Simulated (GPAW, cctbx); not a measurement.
# Reading charge transfer from structure factors

CaTi2Si2, I4/mmm (no. 139), a = 4.1555 Å, b = 4.1555 Å, c = 11.2822 Å, α = 90.00°, β = 90.00°, γ = 90.00°.

```csv
atom,mult.,x,y,z
Ti1,4,1/2,0,1/4
Ca1,2,0,0,0
Si1,4,1/2,1/2,0.1119
```

The cell comes from substitution in a known structure type and wasn't matched to any measured phase.

Absolute values of the static structure factors of the conventional cell from DFT (PBE, GPAW) against free spherical atoms, in electrons:

| hkl | d (Å) | free atoms | crystal |
| --- | --- | --- | --- |
| 002 | 5.641 | 35.73 | 36.27 |
| 101 | 3.899 | 1.83 | 2.06 |
| 110 | 2.938 | 3.81 | 4.45 |
| 004 | 2.821 | 58.25 | 57.66 |
| 103 | 2.788 | 50.52 | 50.98 |
| 112 | 2.606 | 100.48 | 100.22 |
| 200 | 2.078 | 121.59 | 120.61 |
| 114 | 2.035 | 66.23 | 65.70 |
| 105 | 1.983 | 58.70 | 58.35 |
| 202 | 1.950 | 26.06 | 25.65 |

**Question.** Which way does charge move, and which reflections show it best?

Project each element's phase sum on the total phase. At low angle |F| should rise if density moves to atoms that scatter in phase and fall if it moves to atoms that scatter against it.

| hkl | Ti in phase | Ca in phase | Si in phase | change (e) | (%) |
| --- | --- | --- | --- | --- | --- |
| 002 | +4.0 | -2.0 | -0.7 | +0.54 | +1.5 |
| 101 | 0.0 | -2.0 | +3.1 | +0.23 | +12.7 |
| 110 | -4.0 | +2.0 | +4.0 | +0.63 | +16.6 |
| 004 | +4.0 | +2.0 | -3.8 | -0.58 | -1.0 |
| 103 | 0.0 | +2.0 | +2.1 | +0.47 | +0.9 |
| 112 | +4.0 | +2.0 | +0.7 | -0.26 | -0.3 |
| 200 | +4.0 | +2.0 | +4.0 | -0.99 | -0.8 |
| 114 | +4.0 | -2.0 | +3.8 | -0.53 | -0.8 |

Low-angle reflections that set elements apart and change by more than 0.05 e: 002, 101, 110, 004, 103, 112 and 114. The real-space density gives Voronoi charges Ti +0.09, Ca +0.25, Si -0.21 e. The signs that these charges predict hold for 002, 101, 110, 004 and 112 and fail for 103 and 114, so the simple rule can't give the direction here. The reflections see the density near the nuclei and the atoms' change of size and shape; Voronoi cells count what crosses the midplanes.

Run times and hardware (CaTi2Si2), on shared hosts:

| program | run | level | atoms | k-mesh | cutoff | hardware | wall time |
| --- | --- | --- | --- | --- | --- | --- | --- |
| GPAW | relaxation | PBE | 5 | 5×5×5 | 570 eV | 4 MPI ranks of Arm Neoverse N1 | 6.4 min |
| GPAW | SCF and density | PBE | 5 | 6×6×6 | 450 eV | 4 MPI ranks of Arm Neoverse N1 | 35 s |
| cctbx | structure factors | – | – | – | – | 1 thread of Arm Neoverse N1 | 0.46 s |

Each time is that of one step. Some steps read the files of earlier runs, which need not all be listed here.

[Outputs are excerpts: Python notices, other lines and further rows are left out; steps that failed or that the build refused (PBEsol, TPSS) are not shown.]

[Logs are printed without paths, hosts, clocks, repeated set-up lines and the standing remarks that a program may print on its own settings, such as how far it seeks lower states.]
